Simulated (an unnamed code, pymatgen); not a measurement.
# From a powder pattern to the unit cell

The list is the powder pattern of one crystalline phase, taken with Mo Kα1 X-rays, λ = 0.7093 Å. Its formula is SbP.

The pattern is calculated, not measured: kinematic powder X-ray diffraction, neutral independent atoms without anomalous dispersion, Lorentz-polarisation factor of an unpolarised beam without monochromator (pymatgen; no thermal factor). In this Laue class inequivalent planes fall at the same angle; a line is named by one strong member, which may differ between radiations. Listed are lines of intensity 1 or more between 1° and 40°.

```
2θ (°)   d (Å)      I
12.115  3.3608   21.4
12.643  3.2209   50.5
14.459  2.8182  100.0
20.177  2.0246   37.5
20.824  1.9624   38.0
23.600  1.7342   13.7
24.160  1.6946   21.1
24.368  1.6804    6.4
24.435  1.6758    9.0
25.444  1.6104   20.6
29.154  1.4091   12.6
31.022  1.3262    7.3
31.675  1.2995    5.6
32.265  1.2764   16.2
32.317  1.2744    7.6
33.104  1.2449   18.3
34.930  1.1817    5.3
36.100  1.1446   12.8
36.483  1.1330    6.9
36.912  1.1203    1.7
37.660  1.0988    3.9
38.213  1.0835    6.0
38.578  1.0736    4.8
```

Find the lattice, the cell and the symmetry.

The lines index on hexagonal axes, where 1/d² = 4(h² + hk + k²)/(3a²) + l²/c². Least squares over the listed lines gives 4/(3a²) = 0.086559 and 1/c² = 0.009837 Å⁻².

```
2θ (°)  1/d² obs  hkl  1/d² calc
12.115   0.08854  003    0.08854
12.643   0.09639  101    0.09640
14.459   0.12591  012    0.12591
20.177   0.24396  104    0.24395
20.824   0.25968  110    0.25968
23.600   0.33248  015    0.33249
24.160   0.34821  113    0.34821
24.368   0.35414  006    0.35414
24.435   0.35606  021    0.35607
25.444   0.38558  202    0.38558
29.154   0.50362  024    0.50363
31.022   0.56859  107    0.56858
31.675   0.59216  205    0.59217
32.265   0.61383  116    0.61382
32.317   0.61576  211    0.61575
33.104   0.64527  122    0.64526
34.930   0.71614  018    0.71614
36.100   0.76330  214    0.76331
```

(The table shows the first 18 lines; the rest index alike.) Cell: a = 3.9248 Å, c = 10.0824 Å; volume 134.5 Å³.

All indices obey -h+k+l=3n, so the lattice is rhombohedrally centred (R). The space group sets no further condition on zones or rows. Absences alone leave R3, R-3, R32, R3m and R-3m; intensities must choose among them.

In the model, 3 formula units of SbP fill the cell, 22.4 Å³ a site, density 5.66 g/cm³.

The pattern was computed from this structure, SbP, R3m (no. 160):

```csv
site,atom,x,y,z
3a,Sb,2/3,1/3,0.0958
3a,P,0,0,0.2303
```

A made-up structure: cell and coordinates come from a PBEsol relaxation of a made-up starting structure.

Run times and hardware (SbP), all on 4 threads of Arm Neoverse V1, shared host:

| program | run | level | atoms | k-mesh | cutoff | wall time |
| --- | --- | --- | --- | --- | --- | --- |
| pymatgen | X-ray powder pattern | – | – | – | – | 1.4 s |
| unnamed code | cell relaxation | PBEsol | 2 | 8×8×8 | 420 eV | 7.2 s |

[Logs are printed without paths, hosts, clocks, repeated set-up lines and the standing remarks that a program may print on its own settings, such as how far it seeks lower states.]

[A formula made up here can match a known compound.]
